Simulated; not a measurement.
## Lattice dynamics of BSe (built on the sites of a database entry of GaS)

Task: relax BSe (built on the sites of a database entry of GaS), then find its harmonic phonons.

Calculated with an electronic-structure code; DFT PBEsol, scalar-relativistic, plane waves, PAW.

This is a report of a sequence of runs, with most program output left out.

The structure was built from a prototype and need not be the compound's stable phase.

**1. Set-up**

Symmetry: R-3m, No. 166, trigonal system. Conventional cell: a = 3.373 Å, b = 3.373 Å, c = 22.435 Å, α = 90.00°, β = 90.00°, γ = 120.00°. Nearest to B lie 3 Se at 2.19 Å. Nearest to Se lie 3 B at 2.19 Å. Farther neighbours and most contacts between anions are not listed.

Structure file:

```cif
data_structure
_symmetry_space_group_name_H-M 'P 1'
_symmetry_Int_Tables_number 1
_cell_length_a 7.7277
_cell_length_b 7.7277
_cell_length_c 7.7277
_cell_angle_alpha 25.213
_cell_angle_beta 25.213
_cell_angle_gamma 25.213
_cell_volume 73.69
loop_
_atom_site_label
_atom_site_type_symbol
_atom_site_fract_x
_atom_site_fract_y
_atom_site_fract_z
_atom_site_occupancy
B1 B 0.94918 0.94918 0.94918 1
B2 B 0.05082 0.05082 0.05082 1
Se3 Se 0.23805 0.23805 0.23805 1
Se4 Se 0.76195 0.76195 0.76195 1
```

**2. Rough relaxation**

A rough relaxation comes first, because large forces or stress need no tight tolerances yet.

input.yaml

```yaml
crystal:
  lattice:
    - [1.68658, 0.97375, 7.47832]
    - [-1.68658, 0.97375, 7.47832]
    - [0.0, -1.9475, 7.47832]
  atoms:
    - { symbol: B, position: [0.94917581, 0.94917581, 0.94917581] }
    - { symbol: B, position: [0.05082419, 0.05082419, 0.05082419] }
    - { symbol: Se, position: [0.23805187, 0.23805187, 0.23805187] }
    - { symbol: Se, position: [0.76194813, 0.76194813, 0.76194813] }
kpoints:
  mp_grid: { grid: [9, 9, 9] }
hamiltonian:
  xc: pbesol
scf:
  occupations: { method: gaussian, width: 0.1 }
output:
  forces: true
  stress: true
  eigenvalues: true
relax:
  adjacent_minimum: "off"
  f_tol: 0.05
  max_steps: 80
  cell: { stress_tol: 0.5 }
```

On the command line:

```bash
$ dft run input.yaml --threads 8 --pin off --max-ram 14336MiB --backend cpu --events-out ev --progress --plain --runs-dir out
```

The job ended after 17 s (8 threads of Arm Neoverse N1, shared host; peak memory 0.52 GiB; 2 min of CPU time).

Step by step:

```tsv
step	energy less that of the first step (eV)	largest force component (eV/Å)	pressure (GPa)	volume (Å³)
1	0.0000	1.6805	-14.73	73.69
2	-1.5865	1.0993	-7.93	67.03
3	-0.7523	9.3947	12.53	61.82
4	-1.7818	1.1524	-2.46	64.87
5	-1.8210	0.1023	2.36	62.57
6	-1.8320	0.0855	0.03	63.93
7	-1.8366	0.0157	0.19	65.11
8*	-1.8340	0.0163	0.15	65.11
```

Relaxation steps marked * repeat the geometry before them on a plane-wave basis chosen anew for their cell, so energy and pressure can jump there. Relaxation step 3 was tried and not accepted.

Forces are held to the 12 operations that the run works with; a distortion that breaks them can't arise in this run.

```tsv
conventional cell, symmetrised	before	after	change
a (Å)	3.373	3.240	-4.0 %
b (Å)	3.373	3.240	-4.0 %
c (Å)	22.435	21.489	-4.2 %
volume (Å³/atom)	18.42	16.28	-11.6 %
```

The atoms that moved most (Å, as changes of fractional coordinates times the final cell):

```tsv
atom	dx	dy	dz	length
Se3	0.000	0.000	0.288	0.288
Se4	0.000	0.000	-0.288	0.288
B2	0.000	0.000	-0.253	0.253
B1	0.000	0.000	0.253	0.253
```

The relaxed structure:

```xyz
4
Lattice="1.6199 0.9352 7.1631 -1.6199 0.9352 7.1631 0.0000 -1.8704 7.1631" Properties=species:S:1:pos:R:3 pbc="T T T"
B     0.0000    0.0000   20.6502
B     0.0000    0.0000    0.8390
Se    0.0000    0.0000    5.4033
Se    0.0000    0.0000   16.0859
```

Numbers from this step:

| Property | Result |
| --- | --- |
| pressure | 0.1542 GPa |
| gap on the k-mesh | 1.833 eV |
| volume per atom | 16.28 Å³ |
| direct gap on mesh | 2.930 eV |

In this step the volume went from 18.42 to 16.28 Å³/atom.

**3. Bringing the structure to rest**

The cell and atoms are relaxed, since residual forces and stress would shift the frequencies.

input.yaml

```yaml
crystal:
  lattice:
    - [1.6198557942, 0.9352241788, 7.1630724491]
    - [-1.6198557942, 0.9352241788, 7.1630724491]
    - [0.0, -1.8704483577, 7.1630724491]
  atoms:
    - { symbol: B, position: [0.9609558963, 0.9609558963, 0.9609558963] }
    - { symbol: B, position: [0.0390441037, 0.0390441037, 0.0390441037] }
    - { symbol: Se, position: [0.2514412788, 0.2514412788, 0.2514412788] }
    - { symbol: Se, position: [0.7485587212, 0.7485587212, 0.7485587212] }
kpoints:
  mp_grid: { grid: [9, 9, 9] }
hamiltonian:
  xc: pbesol
scf:
  occupations: { method: gaussian, width: 0.02 }
output:
  forces: true
  stress: true
  eigenvalues: true
  write_density: true
  write_potential: true
  elf: true
  volumetric_format: npy
relax:
  adjacent_minimum: "off"
  f_tol: 0.005
  max_steps: 80
  cell: { stress_tol: 0.05 }
```

Wall time 9.7 s (8 threads); peak memory 0.51 GiB.

Relaxation path:

```tsv
step	energy less that of the first step (eV)	largest force component (eV/Å)	pressure (GPa)	volume (Å³)
1	0.0000	0.0162	0.15	65.11
2	-0.0004	0.0184	0.10	65.48
3	-0.0004	0.0097	-0.04	66.24
4	-0.0004	0.0030	0.00	66.24
5*	-0.0012	0.0031	0.01	66.24
```

Relaxation steps marked * repeat the geometry before them on a plane-wave basis chosen anew for their cell, so energy and pressure can jump there.

Forces are held to the 12 operations that the run works with; a distortion that breaks them can't arise in this run.

```tsv
conventional cell, symmetrised	before	after	change
a (Å)	3.240	3.239	-0.0 %
b (Å)	3.240	3.239	-0.0 %
c (Å)	21.489	21.877	+1.8 %
volume (Å³/atom)	16.28	16.56	+1.7 %
```

The atoms that moved most (Å, as changes of fractional coordinates times the final cell):

```tsv
atom	dx	dy	dz	length
Se3	0.000	0.000	0.029	0.029
Se4	0.000	0.000	-0.029	0.029
B2	0.000	0.000	-0.014	0.014
B1	0.000	0.000	0.014	0.014
```

Final coordinates:

```cif
data_structure
_symmetry_space_group_name_H-M 'P 1'
_symmetry_Int_Tables_number 1
_cell_length_a 7.5281
_cell_length_b 7.5281
_cell_length_c 7.5281
_cell_angle_alpha 24.842
_cell_angle_beta 24.842
_cell_angle_gamma 24.842
_cell_volume 66.24
loop_
_atom_site_label
_atom_site_type_symbol
_atom_site_fract_x
_atom_site_fract_y
_atom_site_fract_z
_atom_site_occupancy
B1 B 0.96161 0.96161 0.96161 1
B2 B 0.03839 0.03839 0.03839 1
Se3 Se 0.25275 0.25275 0.25275 1
Se4 Se 0.74725 0.74725 0.74725 1
```

This step gave:

```
pressure           : 0.01037 GPa
gap on the k-mesh  : 1.955 eV
volume per atom    : 16.56 Å³
direct gap on mesh : 2.975 eV
```

Valence density in the ac plane of the conventional cell at fractional y = 0.000, with atoms of B and Se within 0.2 Å of it. It is the smooth field of the valence electrons, not physical close to the nuclei.

Ten steps, logarithmic in the rise over the least value, from '_' (0 e/Å³) to '@' (20 e/Å³), each cell a mean:
```
----::::............::::----
::::::::::::::::::::::::::::
______......::::........____
____________________________
......________________......
@@%%++--::....__....::==**%%
@@%%++--::::......::--==**%%
............................
________....::::::....______
____....::::------::....____
________....::::::....______
____________________________
____________________________
______....::::::::::....____
______..::::------::....____
________..............______
::........................::
@@%%**==::::......::--==##@@
%%##++--::..______..::--++##
....______________________..
____________________________
__........::::::::..........
::::::::::::::::::::::::::::
------::....____......::----
```
Columns run along a (3.2 Å), rows up along c (21.9 Å), edges of the conventional cell, whose origin can differ from the input's. Atoms in or near the plane, at fractional coordinates: B at (0.00, 0.96), B at (0.00, 0.04), Se at (0.00, 0.25), Se at (0.00, 0.75).

ELF in the ac plane of the conventional cell at fractional y = 0.000, with atoms of B and Se within 0.2 Å of it. It is the smooth field of the valence electrons, not physical close to the nuclei.

Ten even steps from '_' (0.01) to '@' (0.82), each cell a mean:
```
++++**##++==--::--==**##**++
--==**##%%########%%%%##++--
....::--++##%%%%%%##++--....
________..::------::..______
@@%%##**==..______::++##%%@@
**##@@@@%%++::..--**%%@@%%##
++**##%%%%##++==++##%%%%##++
--------============--------
______::--++**##**++--..____
____::==**%%@@@@@@%%**--..__
____..--++##%%%%%%**++::..__
________..::::::::::..______
______..::--====----..______
____..--**##%%%%%%##++::..__
____..==**%%@@@@@@%%**--..__
______..--==++**++==::..____
============================
==++##%%%%##++==++##%%%%**++
%%%%@@@@%%==::..::**%%@@@@%%
####**==::..______..--++**##
________::--======--..______
..::--==**##%%%%%%##++==::::
::--**##%%####**####%%##++--
########++--::..::--**######
```
Columns run along a (3.2 Å), rows up along c (21.9 Å), edges of the conventional cell, whose origin can differ from the input's. Atoms in or near the plane, at fractional coordinates: B at (0.00, 0.96), B at (0.00, 0.04), Se at (0.00, 0.25), Se at (0.00, 0.75).

Electrostatic potential energy in the ac plane of the conventional cell at fractional y = 0.000, with atoms of B and Se within 0.2 Å of it. With pseudopotentials it is smooth inside the atoms' cores, unlike the true potential.

Values in eV, 24 rows by 14 columns, each cell a mean:
```
-15 -14  -9   1   7   9  10  10  10   9   6  -2 -12 -14
 -8  -7  -3   3   4   2  -1  -2   0   3   4   2  -5  -7
 11  11  10  10   8   6   4   3   5   7   9  10  11  11
 13  13  13  12  12  12  12  12  12  12  12  12  13  13
  8   9  10  11  12  12  12  12  12  12  11  11  10   9
 -4  -6  -9  -7   1   8  10  10   9   6  -2  -8  -8  -5
 -6  -7  -9  -7   1   6   7   7   7   5  -2  -8  -8  -7
  8   8   9  10  10   9   8   8   8   9  10  10   9   8
 11  11  11  10   9   8   7   7   7   8  10  11  11  11
 11  10   9   8   6   2  -1  -3  -1   3   6   8  10  10
 11  11  10  10   8   6   4   4   5   7   9  10  11  11
 12  12  12  12  12  12  12  12  12  12  12  12  12  12
 12  12  12  12  12  12  12  12  12  12  12  12  12  12
 11  11  10   9   7   4   2   1   2   5   8   9  10  11
 11  10  10   8   6   3   0  -1   1   4   7   9  10  11
 12  11  11  11  10   9   8   8   8   9  10  11  11  12
  4   4   7   8   9   8   8   7   8   8   9   8   6   4
 -3  -5 -10 -10  -1   6   7   7   7   4  -4 -11  -8  -5
 -5  -6  -6  -4   4   9  10  11  10   8   2  -5  -6  -5
 11  11  11  12  12  12  12  13  12  12  12  12  11  11
 12  12  12  12  12  12  12  12  12  12  12  12  12  12
 10  10  10   9   7   4   1   0   2   5   8   9  10  10
-12 -11  -7   1   4   4   2   1   2   4   4  -1  -9 -12
-12 -10  -6   3   8  10  11  11  11  10   7   1  -8 -11
```
Columns run along a (3.2 Å; values clipped at the 3rd and 97th percentile), rows up along c (21.9 Å), edges of the conventional cell, whose origin can differ from the input's. Atoms in or near the plane, at fractional coordinates: B at (0.00, 0.96), B at (0.00, 0.04), Se at (0.00, 0.25), Se at (0.00, 0.75).

In this step the volume went from 16.28 to 16.56 Å³/atom.

**4. Relaxing to small forces for the phonons, k-mesh 9×9×9**

Phonons need a cell at rest on their own settings, so the relaxation is repeated with tight tolerances on forces and stress, using the mesh and the filling of the phonon run that follows.

input.yaml

```yaml
crystal:
  lattice:
    - [1.6192863044, 0.9348953837, 7.2922500452]
    - [-1.6192863044, 0.9348953837, 7.2922500452]
    - [0.0, -1.8697907675, 7.2922500452]
  atoms:
    - { symbol: B, position: [0.9616057561, 0.9616057561, 0.9616057561] }
    - { symbol: B, position: [0.0383942439, 0.0383942439, 0.0383942439] }
    - { symbol: Se, position: [0.2527459312, 0.2527459312, 0.2527459312] }
    - { symbol: Se, position: [0.7472540688, 0.7472540688, 0.7472540688] }
kpoints:
  mp_grid: { grid: [9, 9, 9] }
hamiltonian:
  xc: pbesol
scf:
  occupations: { method: fixed }
output:
  forces: true
  stress: true
  eigenvalues: true
relax:
  adjacent_minimum: "off"
  f_tol: 0.001
  max_steps: 60
  cell: { stress_tol: 0.01 }
```

Wall time 12 s (8 threads); peak memory 0.5 GiB; 83 s of CPU time.

Relaxation path:

```tsv
step	energy less that of the first step (eV)	largest force component (eV/Å)	pressure (GPa)	volume (Å³)
1	0.0000	0.0031	0.01	66.24
2	0.0000	0.0021	0.00	66.29
3	0.0001	0.0015	0.00	66.37
4	0.0001	0.0006	0.00	66.39
5*	0.0000	0.0005	0.00	66.39
6	0.0000	0.0004	0.00	66.46
7*	0.0000	0.0004	0.00	66.46
```

Relaxation steps marked * repeat the geometry before them on a plane-wave basis chosen anew for their cell, so energy and pressure can jump there.

The run keeps the 12 symmetry operations that it works with, so distortions that break them were not tested.

```tsv
conventional cell, symmetrised	before	after	change
a (Å)	3.239	3.238	-0.0 %
b (Å)	3.239	3.238	-0.0 %
c (Å)	21.877	21.951	+0.3 %
volume (Å³/atom)	16.56	16.61	+0.3 %
```

Final coordinates:

```xyz
4
Lattice="1.6192 0.9349 7.3171 -1.6192 0.9349 7.3171 0.0000 -1.8697 7.3171" Properties=species:S:1:pos:R:3 pbc="T T T"
B     0.0000    0.0000   21.1111
B     0.0000    0.0000    0.8400
Se    0.0000    0.0000    5.5540
Se    0.0000    0.0000   16.3972
```

This step gave:

* pressure: 4.27e-5 GPa
* gap on the k-mesh: 1.976 eV
* volume per atom: 16.61 Å³
* direct gap on mesh: 2.982 eV

The largest force component left is 0.37 meV/Å and the pressure is 0.000 GPa, within the tolerances set. The cell now holds 16.61 Å³/atom.

**5. A first phonon run**

The phonons are first tried on the mesh that the gap suggested.

input.yaml

```yaml
crystal:
  lattice:
    - [1.6192364932, 0.9348666252, 7.3170527374]
    - [-1.6192364932, 0.9348666252, 7.3170527374]
    - [0.0, -1.8697332504, 7.3170527374]
  atoms:
    - { symbol: B, position: [0.9617314164, 0.9617314164, 0.9617314164] }
    - { symbol: B, position: [0.0382685836, 0.0382685836, 0.0382685836] }
    - { symbol: Se, position: [0.2530146411, 0.2530146411, 0.2530146411] }
    - { symbol: Se, position: [0.7469853589, 0.7469853589, 0.7469853589] }
kpoints:
  mp_grid: { grid: [9, 9, 9] }
hamiltonian:
  xc: pbesol
scf:
  occupations: { method: fixed }
output:
  eigenvalues: true
phonons:
  method: dfpt
  dielectric: true
  rigid_motions: translations
```

Wall time 3.4 min (8 threads); peak memory 1.8 GiB.

This step gave:

```yaml
sum_rule_residual_before_enforcement: 1.02e-4 eV/Å²
miss_of_the_charge_sum_rule: 0.01213 e
estimated_error_of_the_dielectric_tensor: 0.03625
estimated_error_of_the_born_charges: 0.02101 e
point_group: -3m
highest_optical_mode_at_the_zone_centre_no_lo_to_term: 1033 cm⁻¹
lowest_optical_zone_centre_mode: 126.2 cm⁻¹
mean_high_frequency_dielectric_constant: 7.049
largest_born_charge_third_of_the_trace: 0.6311 e
mean_static_dielectric_constant: 7.338
top_of_the_zone_centre_spectrum_with_the_field: 1033 cm⁻¹
```

The highest optical mode at Γ without the field comes at 1033.2 cm⁻¹, but the log warns of the mesh: “the force constants stand on the 9×9×9 k-mesh, whose period is 12.26 times the interband length at k = (0.4444, 0.4444, 0.4444), direct gap 3.326 eV, under 14: take them and everything formed from them as unconverged”.

**6. Relaxing to small forces for the phonons, k-mesh 12×12×12**

The k mesh is raised to 12×12×12 since a zone-centre run on the first mesh warned that it was too coarse for the force constants, and the cell is relaxed again on it.

input.yaml, the sections that differ from step 5:

```yaml
kpoints:
  mp_grid: { grid: [12, 12, 12] }
output:
  forces: true
  stress: true
  eigenvalues: true
relax:
  adjacent_minimum: "off"
  f_tol: 0.001
  max_steps: 60
  cell: { stress_tol: 0.01 }
# crystal, hamiltonian, scf: as in step 5
# phonons: removed
```

Elapsed: 14 s, on 8 threads; peak memory 0.59 GiB; 1.8 min of CPU time.

Little changed from the start: no atom moved by 0.005 Å and no cell edge by 0.1 %.

Numbers from this step:

```yaml
pressure: -0.001800 GPa
gap_on_the_k_mesh: 1.933 eV
direct_gap_on_mesh: 2.983 eV
```

The largest force component left is 0.21 meV/Å and the pressure is -0.002 GPa, within the tolerances set. The cell now holds 16.61 Å³/atom.

**7. Linear response at the zone centre**

The zone centre is the only wavevector solved here; it holds the modes that light can see, as far as symmetry allows. The response to a homogeneous field gives the Born charges and the dielectric tensor.

input.yaml

```yaml
crystal:
  lattice:
    - [1.6191674879, 0.934826785, 7.3165117726]
    - [-1.6191674879, 0.934826785, 7.3165117726]
    - [0.0, -1.86965357, 7.3165117726]
  atoms:
    - { symbol: B, position: [0.9617292197, 0.9617292197, 0.9617292197] }
    - { symbol: B, position: [0.0382707803, 0.0382707803, 0.0382707803] }
    - { symbol: Se, position: [0.2530022972, 0.2530022972, 0.2530022972] }
    - { symbol: Se, position: [0.7469977028, 0.7469977028, 0.7469977028] }
kpoints:
  mp_grid: { grid: [12, 12, 12] }
hamiltonian:
  xc: pbesol
scf:
  occupations: { method: fixed }
output:
  eigenvalues: true
phonons:
  method: dfpt
  dielectric: true
  rigid_motions: translations
```

Run time: 6.7 min. Hardware: 8 threads; peak memory 3.3 GiB.

Numbers from this step:

| Quantity | Value |
| --- | --- |
| sum-rule residual before enforcement | 9.95e-5 eV/Å² |
| miss of the charge sum rule | 0.01240 e |
| estimated error of the dielectric tensor | 0.03617 |
| estimated error of the Born charges | 0.02121 e |
| mean high-frequency dielectric constant | 7.050 |
| largest Born charge (third of the trace) | 0.6310 e |
| mean static dielectric constant | 7.340 |

Without the LO-TO term. Patterns of degenerate modes are one choice out of their space. The modes at Γ (shares of kinetic energy by element, %):

```tsv
mode	frequency (cm⁻¹)	symmetry	B %	Se %
1	0.0	acoustic	12	88
2	0.0	acoustic	12	88
3	0.0	acoustic	12	88
4	126.2	Eg	6	94
5	126.2	Eg	6	94
6	193.4	A1g	1	99
7	552.1	Eu	88	12
8	552.1	Eu	88	12
9	592.5	Eg	94	6
10	592.5	Eg	94	6
11	596.1	A2u	88	12
12	1033.2	A1g	99	1
```

Displacements in mode 4 (126.2 cm⁻¹), the largest set to 1:
```
B1   0.71 -0.01  0.00
B2  -0.71  0.01  0.00
Se3  1.00 -0.02  0.00
Se4 -1.00  0.02  0.00
```

Displacements in mode 6 (193.4 cm⁻¹), the largest set to 1:
```
B1   0.00  0.00  0.26
B2   0.00  0.00 -0.26
Se3  0.00  0.00  1.00
Se4  0.00  0.00 -1.00
```

[end of part 1 of 2]

[Logs are printed without paths, hosts, clocks, repeated set-up lines and the standing remarks that a program may print on its own settings, such as how far it seeks lower states.]

[Hosts, paths, dates, database ids (printed as entryN), source tags and the programs' standing remarks are cut or masked in the printed files.]
